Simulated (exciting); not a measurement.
**B K-edge absorption of MgB2C2, all-electron BSE**

How far do the exchange and direct terms reshape the B K edge of MgB2C2?

Program: exciting sodium. Level of theory: X-ray absorption, core-level Bethe-Salpeter equation, exchange and statically screened direct term, Tamm-Dancoff, all-electron LAPW+lo LDA. Results are calculated unless marked as measured.

### 1. Set-up

It takes space group Pnnm (No. 58, orthorhombic). Conventional cell: a = 4.615 Å, b = 7.179 Å, c = 2.765 Å, α = 90.00°, β = 90.00°, γ = 90.00°. Mg has 6 C at 2.32 to 2.40 Å and 6 B at 2.42 to 2.44 Å nearest. C has 3 B at 1.57 to 1.59 Å and 3 Mg at 2.32 to 2.40 Å nearest. Nearest to B lie 3 C at 1.57 to 1.59 Å and 3 Mg at 2.42 to 2.44 Å. Farther neighbours are not listed.

Structure file:

```cif
data_structure
_symmetry_space_group_name_H-M 'P 1'
_symmetry_Int_Tables_number 1
_cell_length_a 4.6148
_cell_length_b 7.1789
_cell_length_c 2.7653
_cell_angle_alpha 90.000
_cell_angle_beta 90.000
_cell_angle_gamma 90.000
_cell_volume 91.61
loop_
_atom_site_label
_atom_site_type_symbol
_atom_site_fract_x
_atom_site_fract_y
_atom_site_fract_z
_atom_site_occupancy
Mg1 Mg 0.00000 0.00000 0.00000 1
Mg2 Mg 0.50000 0.50000 0.50000 1
C3 C 0.28548 0.27966 0.00000 1
C4 C 0.71452 0.72034 0.00000 1
C5 C 0.21452 0.77966 0.50000 1
C6 C 0.78548 0.22034 0.50000 1
B7 B 0.38345 0.77037 0.00000 1
B8 B 0.61655 0.22963 0.00000 1
B9 B 0.11655 0.27037 0.50000 1
B10 B 0.88345 0.72963 0.50000 1
```

Differences between curves are given as r.m.s. difference over r.m.s. height.

### 2. The self-consistent potential

The species files are the program's own, with muffin-tin radii set in the input.

Input file input.xml:

```
<input>
  <title>MgB2C2</title>
  <structure speciespath="." autormt="false" epslat="1.0e-5">
    <crystal>
      <basevect>8.7206584185 0.0000000000 0.0000000000</basevect>
      <basevect>0.0000000000 13.5661008463 0.0000000000</basevect>
      <basevect>0.0000000000 0.0000000000 5.2256526406</basevect>
    </crystal>
    <species speciesfile="Mg.xml" rmt="2.086">
      <atom coord="0.0000000000 0.0000000000 0.0000000000"/>
      <atom coord="0.5000000000 0.5000000000 0.5000000000"/>
    </species>
    <species speciesfile="C.xml" rmt="1.438">
      <atom coord="0.2854760000 0.2796595800 0.0000000000"/>
      <atom coord="0.7145240000 0.7203404200 0.0000000000"/>
      <atom coord="0.2145240000 0.7796595800 0.5000000000"/>
      <atom coord="0.7854760000 0.2203404200 0.5000000000"/>
    </species>
    <species speciesfile="B.xml" rmt="1.438">
      <atom coord="0.3834509400 0.7703743100 0.0000000000"/>
      <atom coord="0.6165490600 0.2296256900 0.0000000000"/>
      <atom coord="0.1165490600 0.2703743100 0.5000000000"/>
      <atom coord="0.8834509400 0.7296256900 0.5000000000"/>
    </species>
  </structure>
  <groundstate do="fromscratch" xctype="LDA_PW" ngridk="4 2 6" rgkmax="6.5" gmaxvr="14" nempty="8" swidth="0.001" maxscl="100" epsengy="1e-5"/>
</input>
```

Command:

```console
$ OMP_NUM_THREADS=1 mpirun -n 4 exciting
```

Log:

```text
EXCITING SODIUM started
********************************************************************************
* Ground-state run starting from atomic densities                              *
********************************************************************************
+ Starting initialization                                                      +
 Lattice vectors (cartesian) :
      8.7206584185      0.0000000000      0.0000000000
      0.0000000000     13.5661008463      0.0000000000
      0.0000000000      0.0000000000      5.2256526406
 Reciprocal lattice vectors (cartesian) :
      0.7204943716      0.0000000000      0.0000000000
      0.0000000000      0.4631533687      0.0000000000
      0.0000000000      0.0000000000      1.2023733186
 Unit cell volume                           :     618.2225682192
 Brillouin zone volume                      :       0.4012312494
 Species :    1 (Mg)
     parameters loaded from                 :    Mg.xml
     name                                   :    magnesium
     nuclear charge                         :     -12.00000000
     electronic charge                      :      12.00000000
     atomic mass                            :   44305.30463000
     muffin-tin radius                      :       2.08600000
     # of radial points in muffin-tin       :     300
     atomic positions (lattice) :
       1 :   0.00000000  0.00000000  0.00000000
       2 :   0.50000000  0.50000000  0.50000000
 Species :    2 (C)
     parameters loaded from                 :    C.xml
     name                                   :    carbon
     nuclear charge                         :      -6.00000000
     electronic charge                      :       6.00000000
     atomic mass                            :   21894.16673000
     muffin-tin radius                      :       1.43800000
     # of radial points in muffin-tin       :     250
     atomic positions (lattice) :
       1 :   0.28547600  0.27965958  0.00000000
       2 :   0.71452400  0.72034042  0.00000000
       3 :   0.21452400  0.77965958  0.50000000
       4 :   0.78547600  0.22034042  0.50000000
 Species :    3 (B)
     parameters loaded from                 :    B.xml
     name                                   :    boron
     nuclear charge                         :      -5.00000000
     electronic charge                      :       5.00000000
     atomic mass                            :   19707.24741000
     muffin-tin radius                      :       1.43800000
     # of radial points in muffin-tin       :     250
     atomic positions (lattice) :
       1 :   0.38345094  0.77037431  0.00000000
       2 :   0.61654906  0.22962569  0.00000000
       3 :   0.11654906  0.27037431  0.50000000
       4 :   0.88345094  0.72962569  0.50000000
 Total number of atoms per unit cell        :      10
 Spin treatment                             :    spin-unpolarised
 Number of Bravais lattice symmetries       :       8
 Number of crystal symmetries               :       8
 k-point grid                               :       4    2    6
 Total number of k-points                   :      24
 k-point set is reduced with crystal symmetries
 R^MT_min * |G+k|_max (rgkmax)              :       6.50000000
 Species with R^MT_min                      :       2 (C)
 Maximum |G+k| for APW functions            :       4.52016690
 Maximum |G| for potential and density      :      14.00000000
 G-vector grid sizes                        :      40    64    24
 Total number of G-vectors                  :   28737
 Maximum angular momentum used for
     APW functions                          :       8
     computing H and O matrix elements      :       8
     potential and density                  :       8
     inner part of muffin-tin               :       2
 Total nuclear charge                       :     -68.00000000
 Total electronic charge                    :      68.00000000
 Total core charge                          :      20.00000000
 Total valence charge                       :      48.00000000
 Number of empty states                     :       8
 Total number of valence states             :      33
 Maximum Hamiltonian size                   :    1032
 Maximum number of plane-waves              :     984
 Total number of local-orbitals             :      48
 Exchange-correlation type                  :       3
     Perdew-Wang, Phys. Rev. B 45, 13244 (1992)
 Smearing scheme                            :    Gaussian
 Smearing width                             :       0.00100000
 Using multisecant Broyden potential mixing
+ Ending initialization                                                        +
********************************************************************************
* Groundstate module started                                                   *
********************************************************************************
 Output level for this task is set to normal
+ Self-consistent loop started                                                 +
 Density and potential initialised from atomic data
+ SCF iteration number :    1                                                  +
 Total energy                               :      -655.02660978
 _______________________________________________________________
 Fermi energy                               :         0.19225185
 Kinetic energy                             :       643.08477123
 Coulomb energy                             :     -1230.40549912
 Exchange energy                            :       -62.98106018
 Correlation energy                         :        -4.72482170
 DOS at Fermi energy (states/Ha/cell)       :         0.00000000
 Electron charges :
     core                                   :        20.00000000
     core leakage                           :         0.00395383
     valence                                :        48.00000000
     interstitial                           :        15.28789195
     charge in muffin-tin spheres :
                  atom     1    Mg          :        10.31621933
                  atom     2    Mg          :        10.31621933
                  atom     3     C          :         4.75142152
                  atom     4     C          :         4.75142152
                  atom     5     C          :         4.75142152
                  atom     6     C          :         4.75142152
                  atom     7     B          :         3.26849582
                  atom     8     B          :         3.26849582
                  atom     9     B          :         3.26849582
                  atom    10     B          :         3.26849582
     total charge in muffin-tins            :        52.71210805
     total charge                           :        68.00000000
 Estimated fundamental gap                  :         0.11447032
        valence-band maximum at   16      0.0000  0.5000  0.3333
     conduction-band minimum at    7      0.0000  0.0000  0.1667
[... further iterations ...]
| Convergence targets achieved. Performing final SCF iteration                 +
 Total energy                               :      -648.85512377
 _______________________________________________________________
 Fermi energy                               :         0.25042444
 Kinetic energy                             :       646.82467577
 Coulomb energy                             :     -1228.59222193
 Exchange energy                            :       -62.39525832
 Correlation energy                         :        -4.69231928
 DOS at Fermi energy (states/Ha/cell)       :         0.00000000
 Electron charges :
     core                                   :        20.00000000
     core leakage                           :         0.00397994
     valence                                :        48.00000000
     interstitial                           :        16.51224131
     charge in muffin-tin spheres :
                  atom     1    Mg          :        10.48852096
                  atom     2    Mg          :        10.48852096
                  atom     3     C          :         4.35251602
                  atom     4     C          :         4.35251602
                  atom     5     C          :         4.35251602
                  atom     6     C          :         4.35251602
                  atom     7     B          :         3.27516317
                  atom     8     B          :         3.27516317
                  atom     9     B          :         3.27516317
                  atom    10     B          :         3.27516317
     total charge in muffin-tins            :        51.48775869
     total charge                           :        68.00000000
 Estimated fundamental gap                  :         0.05048200
        valence-band maximum at    1      0.0000  0.0000  0.0000
     conduction-band minimum at    7      0.0000  0.0000  0.1667
+ Self-consistent loop stopped                                                 +
 STATE.OUT is written
********************************************************************************
* Groundstate module stopped                                                   *
********************************************************************************
 Total time spent (seconds)                 :       226.36
- CAUTION! Warnings have been written in file WARNING.OUT !                    -
| EXCITING SODIUM stopped                                                      =
```

Elapsed: 3.8 min, on 4 MPI ranks of Arm Neoverse V2, shared host.

The warnings file holds hints only, no warning.

The mesh shows a gap of 1.37 eV. Core levels (Dirac, from the valence top):

```csv
atom,level,energy (eV)
Mg,1s1/2,-1248.6
C,1s1/2,-261.0
B,1s1/2,-170.0
```

### 3. A richer basis for the empty states

Each species file gets more local orbitals, built from u and its energy derivative at 0.15 Ha and u at 0.9 Ha.

input.xml is that of step 2.

Input file SPECIES.xml, added lines:

```
<lo l="L">  <!-- L = 0, 1, 2 -->
  <wf matchingOrder="0" trialEnergy="0.1500" searchE="false"/>
  <wf matchingOrder="1" trialEnergy="0.1500" searchE="false"/>
  <wf matchingOrder="0" trialEnergy="0.9000" searchE="false"/>
</lo>
```

Command:

```console
$ OMP_NUM_THREADS=1 mpirun -n 4 exciting
```

Log:

```text
EXCITING SODIUM started
********************************************************************************
* Ground-state run starting from atomic densities                              *
********************************************************************************
+ Starting initialization                                                      +
[... lattice and species ...]
 Spin treatment                             :    spin-unpolarised
 Number of Bravais lattice symmetries       :       8
[...]
+ Self-consistent loop stopped                                                 +
 STATE.OUT is written
********************************************************************************
* Groundstate module stopped                                                   *
********************************************************************************
 Total time spent (seconds)                 :       202.23
- CAUTION! Warnings have been written in file WARNING.OUT !                    -
| EXCITING SODIUM stopped                                                      =
[key lines of the parts left out:]
Total energy                               :      -648.85600104
Fermi energy                               :         0.25054916
```

The job ended after 3.4 min (4 MPI ranks).

Against the first ground state the total energy moves by -2 meV an atom and the gap by 0.00 eV.

[end of part 1 of 3]

[Banner, clock and machine lines of the logs are left out without a mark of their own.]

[Logs are printed without paths, hosts, clocks, repeated set-up lines and the standing remarks that a program may print on its own settings, such as how far it seeks lower states.]

[Hosts, paths, dates, database ids (printed as entryN), source tags and the programs' standing remarks are cut or masked in the printed files.]
